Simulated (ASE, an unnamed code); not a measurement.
# Wurtzite SiC, displaced supercell (588 atoms): from LDA to hybrid functionals, part 3 of 3

What does exact exchange change in wurtzite SiC, displaced supercell (588 atoms)?

unnamed code; Kohn-Sham DFT, PBE, PAW (set soft_2), plane waves.

The cell: 294 Si and 294 C. The Brillouin zone is sampled at Γ only, in a cell whose shortest periodic width is 15 Å.

So far. Step 8 (Functional PBEsol): Forces differ from the reference by 4.6 meV/Å r.m.s., 0.77 % of their size; the pressure by -3.4 GPa and the gap by -0.15 eV. Step 9 (Functional B3LYP): Forces differ from the reference by 36 meV/Å r.m.s., 6.0 % of their size; the pressure by -0.67 GPa and the gap by +1.6 eV. It took 5.5 min and 22 cycles; the reference's time can't be set against it, since the two runs asked for unlike analyses.

**10. Functional PBE0, support functions**

PBE0 mixes in a quarter of exact exchange at all ranges. Besides, the basis becomes support functions.

This step: Kohn-Sham DFT, PBE0, PAW (set soft_2), localised support functions (medium) (unnamed code).

input.yaml

```yaml
crystal:
  lattice:
    - [21.532, 0.0, 0.0]
    - [-10.766, 18.64726, 0.0]
    - [0.0, 0.0, 15.144]
  atoms:
    [... the 588 atom lines of step 2 ...]
kpoints:
  mp_grid: { grid: [1, 1, 1] }
hamiltonian:
  xc: pbe0
scf:
  occupations: { method: fixed }
  eigensolver: { kind: { support_functions: { accuracy: medium } } }
  max_iter: 150
output:
  forces: true
  stress: true
  populations: true
  dos:
    method: { smearing: { sigma: 0.08 } }
    de: 0.1
    projected: { site_lists: { C: [C], Si: [Si] } }
```

Run with:

```bash
$ dft run input.yaml --threads 32 --pin off --max-ram 92160MiB --backend cuda --events-out ev --progress --plain --runs-dir out --max-vram 78GiB
```

Numbers of over 12 decimals in the logs are rounded to 6 here.

Log:

```text
[...]
GPU FFT provider: cuFFT
GPU libraries: cuBLAS 13.8.1, cuFFT 12.4.0, cuSOLVER 12.3.2
[...]
Crystal: 588 atoms, lattice volume = 6080.510 Å³
Basis set: ecut = 420 eV, 118803 PW (Γ), exchange–correlation on 300×300×216 points (8 copies of the dense FFT grid, shifted against one another)
Bands: 1412, of which v1, the nominal top of the filled ones, is band 1176 counted from 1 (1175 counted from 0)
Symmetry: 1 space group operations
k-points: 1
[...]
GPU buffer pool allocated for 2430000 grid points (all kernels)
[...]
Frozen-core exchange: fock
the exchange is summed on every point of a grid of 96 × 96 × 72, since its PAW files' spheres, orbitals or charges serve no coarse grid. A run that takes a coarse grid, as one with more room, another radius or other atoms can, may lie on another grid too, [...]
SCF iter   1: F=—  HF=-261411.428879 eV  |F-HF|=—  |Δ(HF+E_count)|=         —  Δρ=1.51e-1  dr2=1.71e3  ethr=1.00e-1
[...]
SCF iter  12: F=—  HF=-261067.237007 eV  |F-HF|=—  |Δ(HF+E_count)|=   1.98e-5  Δρ=5.36e-7  dr2=1.98e-8  ethr=2.17e-12  κ⁻¹=7.2e-9(r=8)
SCF iter  13: F=-261067.237004 eV  HF=-261067.237004 eV  |F-HF|=1.05e-9  |Δ(HF+E_count)|=   2.15e-6  Δρ=2.39e-7  dr2=2.33e-9  ethr=1.00e-12
[...]
SCF 1 converged in 13 iterations: F = -261067.317155 eV  dr2 = 2.33e-9
[...]
SCF converged after 13 iterations
[...]
Free energy (F): -261067.317155 eV
Frozen-core exchange: fock
[...]
Internal energy: -261067.317155 eV  (E = F + TS)
E sigma→0 (E₀):  -261067.317155 eV
Fermi energy:    8.732763 eV
[...]
E_exx,outside = 0.000086  (E_exx less half of what E_band holds of it)
[...]
Σ components = -261067.317155   (vs F -261067.317155, Δ=0.00e0)
--- Forces (eV/Å), atoms counted from 1 ---
[... 588 lines of forces left out ...]
  max |Σ_I F_I| component: 1.03e-1 eV/Å
--- Stress (GPa, compression-positive) ---
       -1.287090       0.031522       0.002730
        0.031522      -1.055632       0.026605
        0.002730       0.026604      -0.785758
  P = ⅓ Tr σ = -1.0428 GPa (-10.428 kbar)
--- Band table (eV) ---
[... left out ...]
[...]
--- Löwdin populations: 588 sites ---
  site symbol       q [e]
[... 588 lines, one an atom, left out ...]
  spilling = 0.010386 (of n_electrons = 2352.000000)
```

Wall time 9.3 min (1 × NVIDIA GB200 with 32 threads of Arm Neoverse V2, shared host); peak memory 82 GiB.

That memory is the host's; the program planned up to 25.9 GiB on the GPU.

The program notes that no search for missed states was made.

Keys that differ from the reference: hamiltonian.xc = "pbe0", support_functions.accuracy = "medium" and scf.max_iter = 150.

Forces differ from the reference by 32 meV/Å r.m.s., 5.3 % of their size; the pressure by -4.9 GPa and the gap by +1.6 eV. It took 9.3 min and 13 cycles; the reference's time can't be set against it, since the two runs asked for unlike analyses. The two runs also began from different starting densities, which bears on cycles and time. Against plane waves with the same functional the forces differ by 0.27 meV/Å r.m.s.

**11. What each setting buys**

Differences are against the plane-wave reference (Kohn-Sham DFT, PBE, PAW (set soft_2), plane waves), whose r.m.s. force component is 0.599 eV/Å. Times are for 1 × NVIDIA GB200 with 32 threads of Arm Neoverse V2, shared host. The reference's time includes grids, which some other runs skip.

```tsv
run	Δ force, r.m.s. (meV/Å)	share of r.m.s. force (%)	Δ pressure (GPa)	Δ gap (eV)	cycles	time	host memory (GiB)
reference	-	-	-	-	8	8.5 s	3.4
functional HSE06	30.8	5.14	-4.69	0.894	20	5.7 min	60
functional r2SCAN (500 eV)	22.2	3.70	-3.50	0.375	8	11 s	4.1
functional LDA	16.2	2.71	-7.68	-0.110	8	8.1 s	3.5
functional HSE06, support functions	30.8	5.14	-4.69	0.895	10	38 s	5.7
functional PBE0	31.9	5.32	-4.86	1.62	21	5.3 min	60
functional PBEsol	4.62	0.770	-3.44	-0.146	8	7.1 s	3.4
functional B3LYP	35.7	5.96	-0.666	1.63	22	5.5 min	60
functional PBE0, support functions	31.9	5.32	-4.86	1.62	13	9.3 min	82
```

**12. The reference in detail**

The comparisons rest on this run, so its electronic structure is set out here.

Length of the force by element:

```tsv
element	coordination	atoms	mean length of the force (eV/Å)	spread	least	most
C	all	294	0.947	0.387	0.183	2.12
Si	all	294	0.962	0.428	0.140	2.38
```

Löwdin charges by element (they lack the spilled electrons, 0.040 e an atom on average):

```tsv
element	coordination	atoms	mean charge (e)	spread	least	most
C	all	294	-0.996	0.0082	-1.02	-0.971
Si	all	294	1.08	0.0112	1.04	1.10
```

Density of states as counts of states in windows of 1 eV (from the Fermi level), total and some projections:

```tsv
from (eV)	to (eV)	total	C p	Si p	Si s	C s
-17	-16	0.0	0.0	0.0	0.0	0.0
-16	-15	17.9	0.5	2.1	8.3	6.9
-15	-14	69.0	4.5	16.4	23.2	24.4
-14	-13	79.3	6.4	21.8	21.4	29.2
-13	-12	145.7	11.6	41.8	32.1	59.3
-12	-11	162.2	8.6	50.0	23.6	79.3
-11	-10	113.9	2.6	41.2	5.1	64.5
-10	-9	0.0	0.0	0.0	0.0	0.0
-9	-8	62.8	32.3	12.3	16.6	1.2
-8	-7	214.7	106.9	32.1	60.6	14.2
-7	-6	169.5	83.9	39.4	24.0	21.0
-6	-5	120.9	63.6	34.8	12.6	9.1
-5	-4	225.3	129.0	67.0	15.2	12.2
-4	-3	237.5	146.0	70.1	10.7	8.4
-3	-2	302.7	201.8	79.1	9.2	8.5
-2	-1	344.7	257.1	75.1	3.3	3.0
-1	0	84.1	71.2	10.1	0.2	0.1
0	1	1.7	1.6	0.1	0.0	0.0
1	2	0.0	0.0	0.0	0.0	0.0
2	3	44.0	4.1	19.4	4.8	7.4
3	4	129.0	16.3	57.7	12.0	19.0
4	5	181.3	29.2	77.5	14.0	24.1
```

The curve was stored every 0.100 eV, coarse against its broadening of 0.08 eV, so these counts are rough.

With fixed occupations the program's Fermi level is the highest filled level; weight inside the gap is the broadening of levels at its edges.

Not all projections were asked for or kept, so they needn't add up to the total.

The levels nearest the highest filled one (over half full), pooled over k-points and spins:

```tsv
level less the highest filled one (eV)	occupation
-0.216	2
-0.209	2
-0.185	2
-0.164	2
-0.0222	2
0	2
2.44	0
2.44	0
2.48	0
2.50	0
2.51	0
2.53	0
```

Mean Löwdin charges: C -1.00, Si +1.08 e (they miss 0.99 % of the electrons, so they add up to more than the cell's charge).

**13. Local order**

These statistics describe the geometry on which the runs were made.

Density 3.22 g/cm³, 10.34 Å³ an atom.

g(r), total and by pair (bins of 0.2 Å):

```tsv
r (Å)	total	C-C	C-Si	Si-Si
1.80	3.12	0.00	6.26	0.00
2.00	1.50	0.00	3.00	0.00
2.20	0.00	0.00	0.00	0.00
2.40	0.00	0.00	0.00	0.00
2.60	0.00	0.00	0.00	0.00
2.80	0.00	0.00	0.00	0.00
3.00	3.87	7.63	0.04	7.78
3.20	1.74	2.76	0.79	2.63
3.40	0.00	0.00	0.00	0.00
3.60	2.83	0.00	5.67	0.00
3.80	0.01	0.00	0.01	0.00
4.00	0.00	0.00	0.00	0.00
4.20	0.04	0.10	0.00	0.07
4.40	2.52	2.50	2.54	2.53
4.60	0.10	0.00	0.20	0.00
4.80	1.54	0.00	3.09	0.00
5.00	0.31	0.63	0.00	0.62
5.20	0.39	0.75	0.00	0.81
5.40	2.23	4.48	0.00	4.43
5.60	1.06	0.00	2.13	0.00
5.80	0.60	1.01	0.21	0.97
6.00	1.27	1.87	0.67	1.89
6.20	1.27	1.25	1.29	1.26
6.40	1.75	0.00	3.50	0.00
6.60	0.18	0.00	0.36	0.00
6.80	1.06	1.51	0.61	1.52
7.00	0.75	0.57	0.93	0.56
7.20	0.29	0.15	0.43	0.15
```

Bonds by pair of elements; cutoffs follow the first minimum of g(r), held within bounds set by covalent radii, and pairs that aren't listed don't count as bonded (cutoffs were set anew for this text, so counts can differ from the run's own analysis):

```tsv
pair A-B	cutoff (Å)	bonds	mean length (Å)	spread (Å)	shortest (Å)	B about A	A about B
C-Si	2.28	1176	1.89	0.03	1.79	4	4
```

How many atoms have how many bonded neighbours:

```tsv
element	mean	4
C	4	294
Si	4	294
```

Rings of the network by King's shortest-path rule, up to 12 atoms, one path for each pair of neighbours; H, halogens, alkali and alkaline-earth atoms are left out, and the last column divides by all other atoms, bonded or not:

```tsv
ring size (atoms)	rings	per network atom
6	1133	1.93
```

By these cutoffs all C atoms have 4 and all Si atoms have 4 bonded neighbours. All rings counted have 6 atoms.

Local excerpt of 8 atoms (numbers count through the whole input) about Si95, which bears the longest force; x, y, z are measured from there.

```tsv
atom	x	y	z	distance (Å)	bonds	Löwdin charge (e)	Fx	Fy	Fz (eV/Å)
Si95	0.00	0.00	0.00	0.00	4	1.08	-1.29	-1.99	-0.21
C192	1.49	0.81	0.63	1.81	4	-1.01	1.05	0.63	0.24
C108	-1.56	0.82	0.62	1.87	4	-1.00	-0.38	-0.01	0.24
C94	-0.06	-0.06	-1.91	1.91	4	-1.00	0.77	-0.48	0.46
C96	-0.06	-1.85	0.63	1.95	4	-0.98	0.74	0.48	-0.28
Si191	1.46	2.59	0.02	2.98	4	1.07	1.19	-0.25	-0.48
Si107	-1.59	2.58	0.00	3.03	4	1.08	0.57	-0.06	0.30
Si179	3.04	-0.10	-0.04	3.04	4	1.09	0.32	0.44	1.89
```

The column of bonds counts only the pairs C-Si within 2.28 Å; other neighbours, such as metal atoms beside each other in a compound, aren't counted, and periodic images can show an atom twice.

**14. Summary of results**

* free energy per atom: -443.5569 eV/atom
* density: 3.219 g/cm³
* pressure: 3.821 GPa
* r.m.s. force component: 0.5991 eV/Å
* gap (highest filled to lowest empty level): 2.436 eV
* wall time of the 9 DFT runs: 27 min

What this shows: In order of size, the gap is 2.29 eV (PBEsol), 2.33 eV (LDA), 2.44 eV (PBE), 2.81 eV (r2SCAN), 3.33 eV (HSE06), 4.06 eV (PBE0) and 4.07 eV (B3LYP). Among the changes of functional, dispersion, potentials or spin set against this reference that can be judged, functional B3LYP moves the forces most, by 36 meV/Å r.m.s. (6.0 %). Left aside here: functional HSE06, support functions (31 meV/Å) and functional PBE0, support functions (32 meV/Å). The gap changes by +0.89 eV with HSE06.

The highest filled and lowest empty levels differ by 2.44 eV at Γ alone; the mesh holds the band edges only if they fold onto it, so the gap at this level can be narrower or closed, while semilocal functionals tend to narrow gaps against experiment. Counting bonds as in the table, all C atoms have 4 and all Si atoms have 4 bonded neighbours.

**Limits.** The geometry was built by rule, was displaced at random and isn't relaxed at this level: its force components are 0.60 eV/Å r.m.s. The pressure of 3.8 GPa belongs to a cell and atoms that aren't relaxed at this level.

[Logs are printed without paths, hosts, clocks, repeated set-up lines and the standing remarks that a program may print on its own settings, such as how far it seeks lower states.]

[Hosts, paths, dates, database ids (printed as entryN), source tags and the programs' standing remarks are cut or masked in the printed files.]
